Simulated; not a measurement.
# BaS (model cell, started as NiAs type): from the cell to its phonons, part 3 of 3

Aim: the vibrations of BaS (model cell, started as NiAs type), their spectra, and whether the structure is stable.

DFT PBEsol, scalar-relativistic, plane waves, PAW; PAW set soft_1.

So far. Step 4 (Relaxing to small forces for the phonons): The forces vanish by symmetry and the pressure is 0.001 GPa, within the tolerances set. The cell now holds 31.86 Å³/atom. Step 5 (Linear response at the zone centre): Before it was imposed, the acoustic sum rule was missed by 3.4e-5 eV/Å² and the charge sum rule by 0.0029 e. Small misses are needed for a sound result but don't prove that mesh and cutoff are converged. The relaxed cell has a = 4.376, c = 7.684 Å (conventional setting).

The structure was built from a prototype and need not be the compound's stable phase.

## Step 6: Phonons on a q mesh

Stability and thermal properties need the whole zone. Linear response on a 3×3×2 q mesh gives force constants as far as a supercell of that size would, and the tensors from the zone-centre run are typed in so that the long-range dipole term is interpolated apart.

File input.yaml:

```yaml
crystal:
  lattice:
    - [4.3758741501, 0.0, 0.0]
    - [-2.187937075, 3.7896181777, 0.0]
    - [0.0, 0.0, 7.6838782313]
  atoms:
    - { symbol: Ba, position: [0.0, 0.0, 0.0] }
    - { symbol: Ba, position: [0.0, 0.0, 0.5] }
    - { symbol: S, position: [0.3333333333, 0.6666666667, 0.25] }
    - { symbol: S, position: [0.6666666667, 0.3333333333, 0.75] }
kpoints:
  mp_grid: { grid: [6, 6, 4] }
hamiltonian:
  xc: pbesol
  pseudopotentials: { kind: paw, paw: { folder: soft_1 }, xc_functional: pbe }
scf:
  occupations: { method: fixed }
output:
  eigenvalues: true
phonons:
  method: dfpt
  qmesh: [3, 3, 2]
  temperatures: { t_max: 1000, t_step: 50 }
  qpath:
    path:
      - [[0.0, 0.0, 0.0], [0.5, 0.0, 0.0], [0.33333333, 0.33333333, 0.0], [0.0, 0.0, 0.0], [0.0, 0.0, 0.5], [0.5, 0.0, 0.5], [0.33333333, 0.33333333, 0.5], [0.0, 0.0, 0.5]]
      - [[0.5, 0.0, 0.5], [0.5, 0.0, 0.0]]
      - [[0.33333333, 0.33333333, 0.5], [0.33333333, 0.33333333, 0.0]]
    npoints: 10
  non_analytic_term:
    high_frequency_dielectric_tensor: [[4.9615, 0.0, 0.0], [0.0, 4.9615, 0.0], [0.0, 0.0, 5.1227]]
    born_effective_charges:
      - { species: Ba, tensor: [[2.605, 0.0, 0.0], [0.0, 2.605, 0.0], [0.0, 0.0, 2.7756]] }
      - { species: Ba, tensor: [[2.605, 0.0, 0.0], [0.0, 2.605, 0.0], [0.0, 0.0, 2.7756]] }
      - { species: S, tensor: [[-2.605, 0.0, 0.0], [0.0, -2.605, 0.0], [0.0, 0.0, -2.7756]] }
      - { species: S, tensor: [[-2.605, 0.0, 0.0], [0.0, -2.605, 0.0], [0.0, 0.0, -2.7756]] }
    source: "zone-centre run at this cell"
```

Launch:

```
$ dft run input.yaml --threads 4 --pin off --max-ram 10240MiB --backend cpu --events-out ev --progress --plain --runs-dir out
```

Numbers of over 12 decimals in the logs are rounded to 6 here.

Output:

```text
Warning: phonons: the dynamical matrix that this run interpolates holds no multipole term above the dipole-dipole one, and a site of this crystal is no centre of inversion, so its interpolated transverse optical and acoustic branches and sound speeds can stay off near Gamma, and the density of states and the thermodynamics with them. What a run solves at a wave vector of phonons.qpoints, Gamma apart, where the deck admits one, is free of this, and under fd what a larger phonons.supercell samples
[...]
Crystal: 4 atoms, lattice volume = 127.421 Å³
Basis set: ecut = 420 eV, 2527 PW (Γ), exchange–correlation on 60×60×108 points (8 copies of the dense FFT grid, shifted against one another)
Bands: 20, of which v1, the nominal top of the filled ones, is band 16 counted from 1 (15 counted from 0)
Symmetry: 24 space group operations
k-points: 21 of 144
[...]
SCF iter   1: F=—  HF=-13503.812742 eV  |F-HF|=—  |Δ(HF+E_count)|=         —  Δρ=2.34e-2  dr2=1.19e0  ethr=3.10e-3  ⟨swp⟩=5.1  Hψ=1942  notcnv=0  defer=33
[...]
SCF iter  10: F=-13503.485230 eV  HF=-13503.485230 eV  |F-HF|=7.28e-12  |Δ(HF+E_count)|=  2.18e-11  Δρ=1.73e-8  dr2=4.19e-13  ethr=1.00e-12  ⟨swp⟩=10.2  Hψ=2902  notcnv=0
SCF 1 converged in 10 iterations: F = -13503.485230 eV  dr2 = 4.19e-13
[...]
NSCF: frozen V_eff on 21 k-points
[...]
DFPT response loops at q = (0, 0, 0) (fractional): preconditioner auto → Resta (q_TF=auto, 2.167 Å⁻¹)  ε∞=5.2 (no band partly filled); β = 1.00, the filter's whole step (`scf.mixing.beta` (0.50) is not read by the response loops at its default; to damp them type it under 1.00, their step now; it binds the ground state too); Broyden in place of MSR1
[...]
SCF converged after 10 iterations
Free energy (F): -13503.485230 eV
[...]
Internal energy: -13503.485230 eV  (E = F + TS)
E sigma→0 (E₀):  -13503.485230 eV
Fermi energy:    6.003388 eV
[...]
--- Band table (eV; the first three rows and the last of 21) ---
  k-point 0: bands = [... 12 lower, 5.0407, 5.8522, 6.0034, 6.0034, 8.2769, 9.6652, 10.1046, 10.1046]
  k-point 1: bands = [... 12 lower, 5.1568, 5.4621, 5.8272, 5.8272, 8.7463, 10.1582, 10.3004, 10.3004]
  k-point 2: bands = [... 12 lower, 5.4640, 5.4640, 5.4640, 5.4640, 9.8820, 9.8820, 10.7546, 10.7546]
  k-point 20: bands = [... 12 lower, 5.3021, 5.3021, 5.3322, 5.3322, 10.3088, 10.3088, 11.0724, 11.0724]
--- Phonons (Γ-DFPT): 4 representative perturbations + reference (Σ response iterations 12) ---
  ASR residual: 1.884e-5 → 0.000e0 eV/Å²; symmetrization residual: 1.702e-6 eV/Å²
  ASR residual per site (eV/Å²): 1.28e-5 1.28e-5 1.88e-5 1.88e-5
[...]
--- Phonons (arbitrary-q DFPT): 6 irreducible q on the 3×3×2 mesh ---
  q = [0.0000, 0.0000, 0.0000] (star 1, of the zone-centre solve; hermiticity 5.87e-7, symmetrization 2.89e-11): -0.00 0.00 0.00 48.82 48.82 137.26 137.48 137.48 147.43 158.67 158.67 230.99
  q = [0.0000, 0.0000, -0.5000] (star 1, 4 solved perturbations in 131 linear systems a pass and spin channel, the states on 47 of 144 k-point pairs; hermiticity 3.46e-7, symmetrization 3.99e-10): 39.48 39.48 39.48 39.48 92.29 92.29 148.11 148.11 148.11 148.11 246.96 246.96
[...]
sum rule: each row above includes the acoustic sum rule's correction from the zone centre's row sums; it moved no ω² by more than (0.40 cm⁻¹)²
  mesh force constants: q→R imaginary residual 0.00e0; ASR residual 1.884e-5 → 0.000e0 eV/Å²; symmetrization residual 4.441e-15 eV/Å²
  interpolated dispersion: 94 rows × 12 modes
  density of states and harmonic sums: on the 18×18×8 q-mesh, interpolated from the force constants of a 3×3×2 supercell (with the dipole–dipole term of supplied tensors)
  largest difference from the sums on the solved wave vectors: F 4.25e-2 eV, S 5.68e-5 and C_V 1.42e-5 eV/K
  zero-point energy: 0.093765 eV/cell   skipped modes (ω ≤ 0): 3   left out of the sums: 9.65e-5 of the cell's modes: C_V's classical limit lies that fraction below 3 k_B per atom; for a crystal, a wire or a layer, F and S can be off by more, and a phonons.interpolated_qmesh denser along its periods is the remedy for the sampling
```

Elapsed: 97 s, on 4 threads of Arm Neoverse V2, shared host; peak memory 0.89 GiB; 6.2 min of CPU time.

Numbers from this step:

```yaml
sum_rule_residual_before_enforcement: 1.88e-5 eV/Å²
lowest_frequency_on_the_path: 0 cm⁻¹
highest_frequency_on_the_path_or_at_a_solved_wavevector: 257.7 cm⁻¹
mean_frequency: 126 cm⁻¹
debye_temperature_second_moment: 256 K
logarithmic_mean_frequency: 112.1 cm⁻¹
lowest_mode_on_the_q_mesh_acoustic_modes_at_gamma_apart: 39.48 cm⁻¹
zero_point_energy_per_atom: 23.44 meV
heat_capacity_at_300_k: 24.06 J/(mol atoms K)
vibrational_entropy_at_300_k: 40.88 J/(mol atoms K)
```

Frequencies (cm⁻¹) solved at each irreducible wavevector; negative means imaginary. Frequencies by wavevector, by row:

| q in reciprocal lattice units | star | mode 1 | mode 2 | mode 3 | mode 4 | mode 10 | mode 11 | mode 12 |
| --- | --- | --- | --- | --- | --- | --- | --- | --- |
| 0 0 0 | 1 | 0 | 0 | 0 | 48.8 | 158.7 | 158.7 | 231 |
| 0 0 -0.5 | 1 | 39.5 | 39.5 | 39.5 | 39.5 | 148.1 | 247 | 247 |
| 0 0.3333 0 | 6 | 46 | 48.4 | 59.6 | 82.8 | 170.2 | 189 | 229.1 |
| 0 0.3333 -0.5 | 6 | 54.9 | 54.9 | 74.8 | 74.8 | 162.3 | 208.5 | 208.5 |
| 0.3333 0.3333 0 | 2 | 57.9 | 78.4 | 78.4 | 88.9 | 178.4 | 178.4 | 209.6 |
| 0.3333 0.3333 -0.5 | 2 | 80.7 | 80.7 | 82.6 | 82.6 | 178.2 | 184.9 | 184.9 |

Interpolated from a 3×3×2 q mesh, with the LO-TO term (at Γ the limit along the path; where Γ stands inside the path, tables give the limit on arrival). The phonon branches at the labelled points (cm⁻¹):

| point | branch 1 | branch 2 | branch 3 | branch 4 | branch 9 | branch 10 | branch 11 | branch 12 |
| --- | --- | --- | --- | --- | --- | --- | --- | --- |
| Γ | 0 | 0 | 0 | 49 | 159 | 159 | 231 | 244 |
| halfway | 37 | 41 | 56 | 75 | 158 | 168 | 203 | 234 |
| M | 53 | 54 | 63 | 87 | 168 | 171 | 180 | 225 |
| halfway | 56 | 69 | 74 | 85 | 162 | 173 | 177 | 219 |
| K | 58 | 78 | 78 | 89 | 163 | 178 | 178 | 210 |
| halfway | 45 | 51 | 60 | 78 | 160 | 168 | 195 | 230 |
| Γ | 0 | 0 | 0 | 49 | 159 | 159 | 231 | 244 |
| halfway | 24 | 24 | 47 | 47 | 156 | 156 | 237 | 255 |
| A | 40 | 40 | 40 | 40 | 148 | 148 | 247 | 247 |
| halfway | 49 | 49 | 66 | 66 | 159 | 159 | 220 | 220 |
| L | 61 | 61 | 82 | 82 | 165 | 165 | 199 | 199 |
| halfway | 69 | 69 | 83 | 83 | 168 | 168 | 194 | 194 |
| H | 81 | 81 | 83 | 83 | 178 | 178 | 185 | 185 |
| halfway | 55 | 55 | 69 | 69 | 160 | 160 | 213 | 213 |
| A | 40 | 40 | 40 | 40 | 148 | 148 | 247 | 247 |
| jump to L | 61 | 61 | 82 | 82 | 165 | 165 | 199 | 199 |
| halfway | 57 | 63 | 64 | 92 | 165 | 170 | 183 | 217 |
| M | 53 | 54 | 63 | 87 | 168 | 171 | 180 | 225 |
| jump to H | 81 | 81 | 83 | 83 | 178 | 178 | 185 | 185 |
| halfway | 67 | 80 | 80 | 90 | 167 | 178 | 178 | 203 |
| K | 58 | 78 | 78 | 89 | 163 | 178 | 178 | 210 |

Tetrahedra on a 18×18×8 mesh, mean over bins of 2 cm-1. Interpolated from a 3×3×2 q mesh. The phonon density of states by wavenumber; read off at these points:

| wavenumber (cm⁻¹) | phonon density of states (1/cm⁻¹/cell) |
| --- | --- |
| 5.0 | 1.5e-4 |
| 10.0 | 7.3e-4 |
| 15.0 | 0.00224 |
| 20.0 | 0.00422 |
| 25.0 | 0.00714 |
| 30.0 | 0.0112 |
| 35.0 | 0.0171 |
| 40.0 | 0.0264 |
| 45.0 | 0.0404 |
| 50.0 | 0.0706 |
| 55.0 | 0.109 |
| 60.0 | 0.116 |
| 63.0 | 0.122 |
| 65.0 | 0.103 |
| 70.0 | 0.0811 |
| 75.0 | 0.0745 |
| 80.0 | 0.0765 |
| 85.0 | 0.0809 |
| 90.0 | 0.0352 |
| 95.0 | 0.0560 |
| 100.0 | 0.0823 |
| 101.0 | 0.0941 |
| 105.0 | 0.0685 |
| 110.0 | 0.0654 |
| 115.0 | 0.0357 |
| 120.0 | 0.0218 |
| 125.0 | 0.00735 |
| 130.0 | 0.00405 |
| 135.0 | 0.00154 |
| 140.0 | 0.0111 |
| 145.0 | 0.0347 |
| 150.0 | 0.0824 |
| 155.0 | 0.123 |
| 160.0 | 0.234 |
| 161.0 | 0.278 |
| 165.0 | 0.142 |
| 170.0 | 0.105 |
| 175.0 | 0.0258 |
| 179.0 | 0.0486 |
| 180.0 | 0.0403 |
| 185.0 | 0.0262 |
| 190.0 | 0.0249 |
| 195.0 | 0.0251 |
| 200.0 | 0.0264 |
| 205.0 | 0.0286 |
| 210.0 | 0.0339 |
| 215.0 | 0.0373 |
| 220.0 | 0.0401 |
| 225.0 | 0.0382 |
| 230.0 | 0.0256 |
| 235.0 | 0.0185 |
| 240.0 | 0.0132 |
| 245.0 | 0.00715 |
| 250.0 | 0.00292 |
| 255.0 | 2.2e-4 |

Phonopy on the run's constants, 15x15x7 mesh, Gaussian sigma 2.0 cm-1. Interpolated from a 3×3×2 q mesh. The partial phonon density of states by wavenumber; read off at these points; values in 1/cm⁻¹/cell:

| wavenumber (cm⁻¹) | Ba | S |
| --- | --- | --- |
| -10.0 | 0 | 0 |
| -5.0 | 1.6e-5 | 7.8e-6 |
| 0.0 | 2.8e-4 | 6.6e-5 |
| 5.0 | 5.2e-5 | 1.4e-5 |
| 10.0 | 8.2e-4 | 1.9e-4 |
| 15.0 | 0.00184 | 4.0e-4 |
| 20.0 | 0.00399 | 8.5e-4 |
| 25.0 | 0.00555 | 0.00109 |
| 30.0 | 0.0108 | 0.00193 |
| 35.0 | 0.0138 | 0.00222 |
| 40.0 | 0.0230 | 0.00317 |
| 45.0 | 0.0380 | 0.00405 |
| 50.0 | 0.0693 | 0.00525 |
| 55.0 | 0.0955 | 0.00592 |
| 60.0 | 0.111 | 0.00609 |
| 65.0 | 0.0995 | 0.00493 |
| 70.0 | 0.0757 | 0.00403 |
| 75.0 | 0.0676 | 0.00421 |
| 77.7 | 0.0759 | 0.00466 |
| 80.0 | 0.0729 | 0.00469 |
| 85.0 | 0.0711 | 0.00514 |
| 90.0 | 0.0420 | 0.00430 |
| 95.0 | 0.0454 | 0.00425 |
| 100.0 | 0.0692 | 0.00401 |
| 102.7 | 0.0924 | 0.0048 |
| 105.0 | 0.0777 | 0.00394 |
| 110.0 | 0.0567 | 0.00343 |
| 115.0 | 0.0348 | 0.00208 |
| 120.0 | 0.0218 | 0.00124 |
| 125.0 | 0.00912 | 5.0e-4 |
| 130.0 | 0.00441 | 2.4e-4 |
| 135.0 | 0.00183 | 7.7e-4 |
| 140.0 | 0.00217 | 0.0101 |
| 145.0 | 0.00578 | 0.0367 |
| 150.0 | 0.00919 | 0.0742 |
| 155.0 | 0.0108 | 0.121 |
| 160.0 | 0.0172 | 0.210 |
| 161.8 | 0.0180 | 0.225 |
| 165.0 | 0.0115 | 0.167 |
| 170.0 | 0.00465 | 0.0909 |
| 175.0 | 0.00140 | 0.0452 |
| 180.0 | 7.5e-4 | 0.0369 |
| 185.0 | 4.8e-4 | 0.0295 |
| 190.0 | 2.6e-4 | 0.0217 |
| 195.0 | 2.6e-4 | 0.0258 |
| 200.0 | 2.9e-4 | 0.0252 |
| 205.0 | 3.7e-4 | 0.0288 |
| 210.0 | 6.1e-4 | 0.0316 |
| 215.0 | 9.1e-4 | 0.0368 |
| 220.0 | 0.00135 | 0.0358 |
| 225.0 | 0.00216 | 0.0362 |
| 230.0 | 0.00238 | 0.0244 |
| 235.0 | 0.00225 | 0.0169 |
| 240.0 | 0.00186 | 0.0113 |
| 245.0 | 0.00112 | 0.00617 |
| 250.0 | 5.9e-4 | 0.00297 |
| 255.0 | 9.7e-5 | 4.6e-4 |
| 260.0 | 1.3e-5 | 6.3e-5 |
| 265.0 | 0 | 0 |

Harmonic thermodynamic functions per atom, from the density of states. Interpolated from a 3×3×2 q mesh. Thermodynamic functions, by row:

| T (K) | F_vib (meV/atom) | S (J/mol-atom/K) | C_V (J/mol-atom/K) |
| --- | --- | --- | --- |
| 0 | 23.44 | 0 | 0 |
| 50 | 22.37 | 6.272 | 10.66 |
| 100 | 16.39 | 16.58 | 18.73 |
| 200 | -9.05 | 31.3 | 23.05 |
| 300 | -46.75 | 40.88 | 24.06 |
| 400 | -92.9 | 47.86 | 24.44 |
| 500 | -145.4 | 53.33 | 24.62 |
| 600 | -203.1 | 57.83 | 24.72 |
| 700 | -265.1 | 61.65 | 24.77 |
| 800 | -330.7 | 64.96 | 24.81 |
| 900 | -399.6 | 67.88 | 24.84 |
| 1000 | -471.3 | 70.5 | 24.86 |

Harmonic mean-square displacement, third of the trace. Interpolated from a 3×3×2 q mesh. Mean square displacements, by row:

| T (K) | Ba1 U_eq (Å²) | Ba2 U_eq (Å²) | S3 U_eq (Å²) | S4 U_eq (Å²) |
| --- | --- | --- | --- | --- |
| 0 | 0.00173 | 0.00173 | 0.0034 | 0.0034 |
| 100 | 0.00439 | 0.00439 | 0.00514 | 0.00514 |
| 300 | 0.01241 | 0.01241 | 0.01238 | 0.01238 |
| 600 | 0.02468 | 0.02468 | 0.02415 | 0.02415 |

Symmetry leaves 6 wavevectors to solve. The lowest mode among them, the acoustic zeros apart, lies at q = (0, 0, -0.5) and is real, 39.5 cm⁻¹.

## Step 7: Isotope substitution, element Ba, natural mass 137.327 amu

An isotope changes the mass and not the force constants, so no new electronic calculation is needed; the shifts show which modes move this element.

The same force constants with the mass of Ba changed from 137.327 to 133.905 u (phonopy, no LO-TO term). Both lists are sorted by frequency; levels can cross, so a row need not hold one and the same mode. Modes under 3 cm⁻¹ are left out. Isotope shifts, by row, the first 40 of 45 rows:

| q | rank | natural mass (cm⁻¹) | changed mass (cm⁻¹) |
| --- | --- | --- | --- |
| 0 0 0 | 4 | 48.82 | 49.44 |
| 0 0 0 | 5 | 48.82 | 49.44 |
| 0 0 0 | 6 | 137.3 | 137.8 |
| 0 0 0 | 7 | 137.5 | 137.8 |
| 0 0 0 | 8 | 137.5 | 139 |
| 0 0 0 | 9 | 147.4 | 147.8 |
| 0 0 0 | 10 | 158.7 | 158.7 |
| 0 0 0 | 11 | 158.7 | 158.7 |
| 0 0 0 | 12 | 231 | 231 |
| 0 0 -0.5 | 1 | 39.48 | 39.94 |
| 0 0 -0.5 | 2 | 39.48 | 39.94 |
| 0 0 -0.5 | 3 | 39.48 | 39.94 |
| 0 0 -0.5 | 4 | 39.48 | 39.94 |
| 0 0 -0.5 | 5 | 92.29 | 93.3 |
| 0 0 -0.5 | 6 | 92.29 | 93.3 |
| 0 0 -0.5 | 7 | 148.1 | 148.2 |
| 0 0 -0.5 | 8 | 148.1 | 148.2 |
| 0 0 -0.5 | 9 | 148.1 | 148.2 |
| 0 0 -0.5 | 10 | 148.1 | 148.2 |
| 0 0 -0.5 | 11 | 247 | 247.4 |
| 0 0 -0.5 | 12 | 247 | 247.4 |
| 0 0.3333 0 | 1 | 45.95 | 46.45 |
| 0 0.3333 0 | 2 | 48.38 | 48.96 |
| 0 0.3333 0 | 3 | 59.61 | 60.36 |
| 0 0.3333 0 | 4 | 82.78 | 83.81 |
| 0 0.3333 0 | 5 | 102.7 | 103.9 |
| 0 0.3333 0 | 6 | 109.2 | 110.4 |
| 0 0.3333 0 | 7 | 145.9 | 146.2 |
| 0 0.3333 0 | 8 | 160.2 | 160.3 |
| 0 0.3333 0 | 9 | 161.8 | 161.8 |
| 0 0.3333 0 | 10 | 170.2 | 170.4 |
| 0 0.3333 0 | 11 | 189 | 189.1 |
| 0 0.3333 0 | 12 | 229.1 | 229.3 |
| 0 0.3333 -0.5 | 1 | 54.85 | 55.51 |
| 0 0.3333 -0.5 | 2 | 54.85 | 55.51 |
| 0 0.3333 -0.5 | 3 | 74.77 | 75.61 |
| 0 0.3333 -0.5 | 4 | 74.77 | 75.61 |
| 0 0.3333 -0.5 | 5 | 103.3 | 104.6 |
| 0 0.3333 -0.5 | 6 | 103.3 | 104.6 |
| 0 0.3333 -0.5 | 7 | 153.7 | 153.8 |

A mode of this element alone would shift by +1.27 %. The highest zone-centre frequency without the field goes from 231.0 to 231.0 cm⁻¹ (+0.0 %). The product of the frequency ratios over all optical modes at Γ is 1.046; the product rule, (m/m′)^(3k/2) (M′/M)^(3/2) with k = 2 such atoms and M the mass of the cell, gives 1.046.

## Step 8: Another isotope, element S, natural mass 32.06 amu

The same for S, from 32.06 to 33.97 u.

A mode of this element alone would shift by -2.85 %. The highest zone-centre frequency without the field goes from 231.0 to 224.4 cm⁻¹ (-2.8 %). The product of the frequency ratios over all optical modes at Γ is 0.855; the product rule, (m/m′)^(3k/2) (M′/M)^(3/2) with k = 2 such atoms and M the mass of the cell, gives 0.855.

## Step 9: What came out

```yaml
space_group_after_relaxation_within_0p01_a: P6_3/mmc
volume_per_atom: 31.9 Å³
gap_on_the_k_mesh: 2.26 eV
highest_optical_mode_at_the_zone_centre_no_lo_to_term: 231 cm⁻¹
top_of_the_zone_centre_spectrum_with_the_field: 258 cm⁻¹
lowest_optical_zone_centre_mode: 48.8 cm⁻¹
mean_high_frequency_dielectric_constant: 5.02
mean_static_dielectric_constant: 15.6
largest_born_charge_third_of_the_trace: 2.66 e
lowest_mode_on_the_q_mesh_acoustic_modes_at_gamma_apart: 39.5 cm⁻¹
highest_frequency_on_the_path_or_at_a_solved_wavevector: 258 cm⁻¹
zero_point_energy_per_atom: 23.4 meV
heat_capacity_at_300_k: 24.1 J/(mol atoms K)
vibrational_entropy_at_300_k: 40.9 J/(mol atoms K)
debye_temperature_second_moment: 256 K
imaginary_modes_on_the_3x3x2_q_mesh: none
```

**Reading.** The structure is a minimum as far as tested: no mode is imaginary at the 6 irreducible wavevectors of the 3×3×2 mesh, and the softest away from the acoustic zeros lies at 39 cm⁻¹. Without the field, the optical modes at Γ span 49 to 231 cm⁻¹. The highest mode in this list at Γ, 231.0 cm⁻¹, is mostly motion of S (100 % of the kinetic energy). With the macroscopic field of the longitudinal modes the top of the zone-centre spectrum lies at 258 cm⁻¹, against 231 cm⁻¹ without it. Lattice motion raises the mean dielectric constant from 5.015 to 15.64. The strongest infrared line is at 138 cm⁻¹. Averaged over orientations, the strongest Raman line at 532 nm and 300 K is at 159 cm⁻¹. The tensors are the static, non-resonant ones, while 532 nm light (2.33 eV) lies above the computed gap. The program warns that the interpolation holds no quadrupole term, so branches close to Γ can be off in this crystal. Spin-orbit coupling is left out, which can matter for the heavy elements here. The PAW files were made for PBE and serve the other functionals too. The starting cell was built on a prototype and not taken from a measurement, so the phase need not exist. These are harmonic frequencies at zero temperature: anharmonic shifts, linewidths and thermal expansion are left out.

[Logs are printed without paths, hosts, clocks, repeated set-up lines and the standing remarks that a program may print on its own settings, such as how far it seeks lower states.]

[Hosts, paths, dates, database ids (printed as entryN), source tags and the programs' standing remarks are cut or masked in the printed files.]
